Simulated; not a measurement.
Below: the electronic bands of (12,0) C nanotube.

Computed with an electronic-structure code: DFT PBE, plane waves, PAW; relaxation at a fixed period. Run with stretch 1.06, cutoff 420 eV, 1×1×14 k-mesh, Fermi-Dirac occupations, smearing width 0.05 eV, PAW set soft 2. Values taken over the cell's volume include its vacuum. The program's warnings: stress SCF threshold loose.

Electronic bands along the path, in eV, zero at the Fermi level; v1 is the highest filled band, c1 the lowest empty one:

```csv
point,v4,v3,v2,v1,c1,c2,c3,c4
Γ,-0.78,-0.78,-0.35,-0.35,0.35,0.35,0.94,0.97
halfway,-1.88,-1.88,-1.35,-1.35,1.37,1.37,1.87,1.87
Z,-2.39,-2.39,-1.85,-1.84,1.68,1.68,2.32,2.32
```

**Question.** Read off the main features.

The path shows a direct gap of 0.69 eV (valence top at Γ, conduction bottom at Γ). The 192 valence electrons fill 96 bands exactly, which allows a gap.

Run time: 6.5 min on 4 threads of Arm Neoverse V1, shared host (relaxation of atoms and bands, PBE, C, 48 atoms, k-mesh 1×1×14, cutoff 420 eV).

[Logs are printed without paths, hosts, clocks, repeated set-up lines and the standing remarks that a program may print on its own settings, such as how far it seeks lower states.]

[Hosts, paths, dates, database ids (printed as entryN), source tags and the programs' standing remarks are cut or masked in the printed files.]
